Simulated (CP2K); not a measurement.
## Inner-shell spectrum of thioanisole

Where do the core excitations of thioanisole lie (S L₂,₃ edge), and which settings decide that?

Calculated with CP2K 2026.2; linear-response TDDFT with core-valence separation, all-electron GAPW.

This is a report of a sequence of runs, with most program output left out.

## 1. The structure

Bond lengths: C1–S2 1.812 Å, S2–C3 1.784 Å, C3–C4 1.399 Å, C4–C5 1.397 Å, C5–C6 1.394 Å, C6–C7 1.394 Å, C3–C8 1.398 Å, C7–C8 1.397 Å, C1–H9 1.093 Å, C1–H10 1.093 Å, C1–H11 1.094 Å, C4–H12 1.087 Å, C5–H13 1.087 Å, C6–H14 1.087 Å. Angles: C1–S2–C3 99.9°, S2–C1–H9 109.0°, S2–C1–H10 111.0°, S2–C1–H11 110.6°, H9–C1–H10 108.3°, H9–C1–H11 108.5°, H10–C1–H11 109.5°, S2–C3–C4 121.6°, S2–C3–C8 119.1°, C4–C3–C8 119.3°, C3–C4–C5 120.3°, C3–C4–H12 120.7°, C5–C4–H12 119.0°, C4–C5–C6 120.1°.

## 2. Geometry

The start structure is a rough guess, built from the bonding pattern.

run.inp reads:

```
&GLOBAL
  PROJECT mol
  RUN_TYPE GEO_OPT
  PRINT_LEVEL LOW
  PREFERRED_DIAG_LIBRARY SCALAPACK
&END GLOBAL
&MOTION
  &GEO_OPT
    OPTIMIZER BFGS
    MAX_ITER 60
    MAX_FORCE 6.0E-4
    MAX_DR 6.0E-3
    RMS_DR 3.0E-3
  &END GEO_OPT
&END MOTION
&FORCE_EVAL
  &DFT
    BASIS_SET_FILE_NAME BASIS_MOLOPT_UZH
    POTENTIAL_FILE_NAME POTENTIAL_UZH
    CHARGE 0
    &MGRID
      CUTOFF 320
      REL_CUTOFF 40
    &END MGRID
    &SCF
      EPS_SCF 1.0E-6
      MAX_SCF 60
    &END SCF
    &XC
      &XC_FUNCTIONAL PBE
      &END XC_FUNCTIONAL
    &END XC
  &END DFT
  &SUBSYS
    &CELL
      ABC 15 15 15
      PERIODIC XYZ
    &END CELL
    &TOPOLOGY
      &CENTER_COORDINATES
      &END CENTER_COORDINATES
    &END TOPOLOGY
    &COORD
      C    -2.805400   -0.601200   -0.213400
      S    -1.803100    0.328500   -1.403300
      C    -0.219100    0.263600   -0.585500
      C     0.394100   -0.953000   -0.269600
      C     1.640400   -0.972100    0.361400
      C     2.283700    0.224500    0.672700
      C     1.685100    1.440500    0.348000
      C     0.439400    1.459600   -0.283400
      H    -3.853600   -0.560000   -0.521900
      H    -2.499100   -1.649800   -0.179200
      H    -2.720700   -0.163400    0.785200
      H    -0.082800   -1.896100   -0.522300
      H     2.111500   -1.921300    0.603400
      H     3.254600    0.209600    1.161300
      H     2.188300    2.375000    0.582300
      H    -0.013300    2.415800   -0.535600
    &END COORD
    &KIND C
      BASIS_SET TZV2P-MOLOPT-PBE-GTH-q4
      POTENTIAL GTH-PBE-q4
    &END KIND
    &KIND S
      BASIS_SET TZV2P-MOLOPT-PBE-GTH-q6
      POTENTIAL GTH-PBE-q6
    &END KIND
    &KIND H
      BASIS_SET TZV2P-MOLOPT-PBE-GTH-q1
      POTENTIAL GTH-PBE-q1
    &END KIND
  &END SUBSYS
&END FORCE_EVAL
```

On the command line:

```console
> OMP_NUM_THREADS=2 cp2k.psmp -i run.inp -o run.out
```

Wall time 22 min (2 threads of Arm Neoverse V1, shared host); peak memory 1.6 GiB.

The optimisation converged. Bond lengths (Å): C1–S2 1.806, S2–C3 1.765, C3–C4 1.404, C3–C8 1.409, C4–C5 1.400, C5–C6 1.396, C6–C7 1.401, C7–C8 1.393, C–H 1.088 to 1.098.

## 3. S L₂,₃ edge, PBEh(45%), aug-cc-pVDZ

One atom of each bonding pattern is excited: S2 (bonded to 2 C).

run.inp reads:

```
&GLOBAL
  PROJECT mol
  RUN_TYPE ENERGY
  PRINT_LEVEL LOW
  PREFERRED_DIAG_LIBRARY SCALAPACK
&END GLOBAL
&FORCE_EVAL
  &DFT
    BASIS_SET_FILE_NAME EMSL_BASIS_SETS
    POTENTIAL_FILE_NAME POTENTIAL
    AUTO_BASIS RI_XAS MEDIUM
    CHARGE 0
    &MGRID
      CUTOFF 300
      REL_CUTOFF 50
      NGRIDS 5
    &END MGRID
    &QS
      METHOD GAPW
    &END QS
    &POISSON
      PERIODIC NONE
      PSOLVER WAVELET
    &END POISSON
    &SCF
      SCF_GUESS ATOMIC
      EPS_SCF 1.0E-07
      MAX_SCF 60
    &END SCF
    &RELATIVISTIC
      METHOD ZORA
      ZORA_TYPE MP
      TRANSFORMATION ATOM
    &END RELATIVISTIC
    &XC
      &XC_FUNCTIONAL
        &HYB_GGA_XC_PBEH
          _BETA 0.45
        &END HYB_GGA_XC_PBEH
      &END XC_FUNCTIONAL
      &HF
        FRACTION 0.45
        &MEMORY
          MAX_MEMORY 6000
        &END MEMORY
      &END HF
    &END XC
    &XAS_TDP
      &DONOR_STATES
        DEFINE_EXCITED BY_INDEX
        ATOM_LIST 2
        STATE_TYPES 2p
        N_SEARCH 12
        LOCALIZE
      &END DONOR_STATES
      TAMM_DANCOFF T
      N_EXCITED 16
      EXCITATIONS RCS_SINGLET
      EXCITATIONS RCS_TRIPLET
      SOC
      GRID S 150 200
      &KERNEL
        RI_REGION 3
        &XC_FUNCTIONAL
          &HYB_GGA_XC_PBEH
            _BETA 0.45
          &END HYB_GGA_XC_PBEH
        &END XC_FUNCTIONAL
        &EXACT_EXCHANGE
          FRACTION 0.45
        &END EXACT_EXCHANGE
      &END KERNEL
    &END XAS_TDP
    &LOCALIZE
    &END LOCALIZE
  &END DFT
  &SUBSYS
    &CELL
      ABC 16 16 16
      PERIODIC NONE
    &END CELL
    &TOPOLOGY
      &CENTER_COORDINATES
      &END CENTER_COORDINATES
    &END TOPOLOGY
    &COORD
      C    -2.799745   -0.870042   -0.369558
      S    -1.999019    0.705019   -0.743372
      C    -0.325014    0.449297   -0.245566
      C     0.184733   -0.752746    0.271451
      C     1.533698   -0.841727    0.635355
      C     2.387137    0.254110    0.491691
      C     1.878829    1.453734   -0.022305
      C     0.538237    1.554372   -0.387922
      H    -3.852777   -0.737941   -0.647127
      H    -2.377911   -1.691270   -0.963188
      H    -2.743427   -1.108447    0.700448
      H    -0.457177   -1.622724    0.394716
      H     1.914724   -1.781672    1.035737
      H     3.435776    0.177313    0.776008
      H     2.530949    2.319773   -0.139246
      H     0.150988    2.492952   -0.787123
    &END COORD
    &KIND C
      BASIS_SET aug-cc-pVDZ
      POTENTIAL ALL
    &END KIND
    &KIND S
      BASIS_SET aug-cc-pVDZ
      POTENTIAL ALL
    &END KIND
    &KIND H
      BASIS_SET aug-cc-pVDZ
      POTENTIAL ALL
    &END KIND
  &END SUBSYS
&END FORCE_EVAL
```

Wall time 3.6 min (2 threads); peak memory 4.2 GiB.

260 basis functions. The leading line of an atom is its first one with 35 % of the strongest within 2.5 eV of its lowest line over the strength cut. The first lines with a strength over 0.0003, states within 0.01 eV together:

| atom | energy (eV) | states | strength, one atom |
| --- | --- | --- | --- |
| S2 (bonded to 2 C) | 163.95 | 1 | 0.0018 |
|  | 164.20 | 1 | 0.0015 |
|  | 164.96 | 2 | 0.0006 |
|  | 165.04 | 1 | 0.0006 |
|  | 165.07 | 2 | 0.0007 |
|  | 165.09 | 3 | 0.0019 |
|  | 165.21 | 3 | 0.0005 |

Broadened with Gaussians of full width 0.5 eV, alike atoms added (oscillator strength per eV; rows of zeros left out):

```
E (eV)    sum
163.75  0.003
164.00  0.005
164.25  0.004
164.50  0.001
164.75  0.004
165.00  0.017
165.25  0.026
165.50  0.013
165.75  0.005
166.00  0.009
166.25  0.015
166.50  0.013
166.75  0.007
167.00  0.007
167.25  0.005
167.50  0.002
167.75  0.002
168.00  0.003
168.25  0.003
168.50  0.002
168.75  0.001
169.00  0.001
169.25  0.001
169.50  0.001
```

## 4. GW2X correction, S L₂,₃ edge

Changed: GW2X switched on. The orbitals of the earlier run with this functional and basis are copied in, so most of the SCF is skipped.

Edit run.inp of step 3 so:

```diff
@@ -25,3 +25,3 @@
     &SCF
-      SCF_GUESS ATOMIC
+      SCF_GUESS RESTART
       EPS_SCF 1.0E-07
@@ -72,2 +72,4 @@
       &END KERNEL
+      &GW2X
+      &END GW2X
     &END XAS_TDP
```

Elapsed: 75 s, on 2 threads; peak memory 4.5 GiB; 2.3 min of CPU time.

The closing ENERGY line (-668.952 Ha) differs from the SCF total energy (-671.056 Ha); it is printed after the GW2X step and isn't used here.

The lowest line over the strength cut lies at 166.96 eV, against 163.95 eV (PBEh(45%), aug-cc-pVDZ).

Core ionisation energies at this level: S2 170.45/170.53/171.58 eV; the 2p½ level lies 1.09 eV above the 2p3/2 pair.

## 5. Another functional, S L₂,₃ edge

Changed: functional from PBEh(45%) to PBEh(60%).

Edit run.inp of step 3 so:

```diff
@@ -37,3 +37,3 @@
         &HYB_GGA_XC_PBEH
-          _BETA 0.45
+          _BETA 0.60
         &END HYB_GGA_XC_PBEH
@@ -41,3 +41,3 @@
       &HF
-        FRACTION 0.45
+        FRACTION 0.6
         &MEMORY
@@ -65,3 +65,3 @@
           &HYB_GGA_XC_PBEH
-            _BETA 0.45
+            _BETA 0.60
           &END HYB_GGA_XC_PBEH
@@ -69,3 +69,3 @@
         &EXACT_EXCHANGE
-          FRACTION 0.45
+          FRACTION 0.6
         &END EXACT_EXCHANGE
```

Elapsed: 3.9 min, on 2 threads; peak memory 4.2 GiB.

The lowest line over the strength cut lies at 166.69 eV, against 163.95 eV (PBEh(45%), aug-cc-pVDZ).

## 6. GW2X on another functional, S L₂,₃ edge

Changed: functional from PBEh(45%) to PBEh(60%) and GW2X switched on. The orbitals of the earlier run with this functional and basis are copied in, so most of the SCF is skipped.

Edit run.inp of step 3 so:

```diff
@@ -25,3 +25,3 @@
     &SCF
-      SCF_GUESS ATOMIC
+      SCF_GUESS RESTART
       EPS_SCF 1.0E-07
@@ -37,3 +37,3 @@
         &HYB_GGA_XC_PBEH
-          _BETA 0.45
+          _BETA 0.60
         &END HYB_GGA_XC_PBEH
@@ -41,3 +41,3 @@
       &HF
-        FRACTION 0.45
+        FRACTION 0.6
         &MEMORY
@@ -65,3 +65,3 @@
           &HYB_GGA_XC_PBEH
-            _BETA 0.45
+            _BETA 0.60
           &END HYB_GGA_XC_PBEH
@@ -69,5 +69,7 @@
         &EXACT_EXCHANGE
-          FRACTION 0.45
+          FRACTION 0.6
         &END EXACT_EXCHANGE
       &END KERNEL
+      &GW2X
+      &END GW2X
     &END XAS_TDP
```

The job ended after 76 s (2 threads; peak memory 4.5 GiB).

The closing ENERGY line (-668.959 Ha) differs from the SCF total energy (-671.103 Ha); it is printed after the GW2X step and isn't used here.

The lowest line over the strength cut lies at 165.74 eV, against 163.95 eV (PBEh(45%), aug-cc-pVDZ).

Core ionisation energies at this level: S2 170.46/170.55/171.62 eV; the 2p½ level lies 1.11 eV above the 2p3/2 pair.

## 7. Another basis, S L₂,₃ edge

Changed: basis from aug-cc-pVDZ to pc-2.

Edit run.inp of step 3 so:

```diff
@@ -104,3 +104,3 @@
     &KIND C
-      BASIS_SET aug-cc-pVDZ
+      BASIS_SET pc-2
       POTENTIAL ALL
@@ -108,3 +108,3 @@
     &KIND S
-      BASIS_SET aug-cc-pVDZ
+      BASIS_SET pc-2
       POTENTIAL ALL
@@ -112,3 +112,3 @@
     &KIND H
-      BASIS_SET aug-cc-pVDZ
+      BASIS_SET pc-2
       POTENTIAL ALL
```

Wall time 4.8 min (2 threads); peak memory 7.2 GiB.

The lowest line over the strength cut lies at 163.19 eV, against 163.95 eV (PBEh(45%), aug-cc-pVDZ).

```csv
atom,energy (eV),states,"strength, one atom"
S2 (bonded to 2 C),163.19,1,0.0043
,163.44,1,0.0035
,164.28,1,0.0034
,164.37,2,0.0004
```

## 8. A changed run, S L₂,₃ edge

In this try the input is made faulty on purpose, to show what that does.

Edit run.inp of step 3 so:

```diff
@@ -25,3 +25,3 @@
     &SCF
-      SCF_GUESS ATOMIC
+      SCF_GUESS RESTART
       EPS_SCF 1.0E-07
@@ -60,3 +60,3 @@
       SOC
-      GRID S 150 200
+      GRID S 10 15
       &KERNEL
```

Wall time 65 s (2 threads); peak memory 4.1 GiB; 1.9 min of CPU time.

The input has a fault: the atomic grid of the kernel is far too coarse. The lowest line over the strength cut lies at 163.95 eV, against 163.95 eV (PBEh(45%), aug-cc-pVDZ).

```
              atom  energy (eV)  states  strength, one atom
S2 (bonded to 2 C)       163.95       1              0.0018
                         164.21       1              0.0015
                         164.97       2              0.0006
                         165.04       1              0.0006
```

## 9. The S L₂,₃ edge level by level

```
           level  exact exchange (%)  S2 (eV)
       PBEh(45%)                  45    164.1
       PBEh(60%)                  60    166.8
PBEh(45%) + GW2X                  45    167.1
PBEh(60%) + GW2X                  60    165.8
```

First maxima of the broadened partial spectra.

## 10. What came out

* S L₂,₃ edge, leading lines, PBEh(45%) + GW2X: S2 168.25 eV

Lines are vertical, at one geometry, with no vibrational structure. GW2X ionisation energies and lines can be off by 1 to 2 eV either way, and a good line position may hide errors that cancel. Rydberg lines, and the discretised continuum above threshold, depend on the basis and the box.

[Logs are printed without paths, hosts, clocks, repeated set-up lines and the standing remarks that a program may print on its own settings, such as how far it seeks lower states.]

[Hosts, paths, dates, database ids (printed as entryN), source tags and the programs' standing remarks are cut or masked in the printed files.]
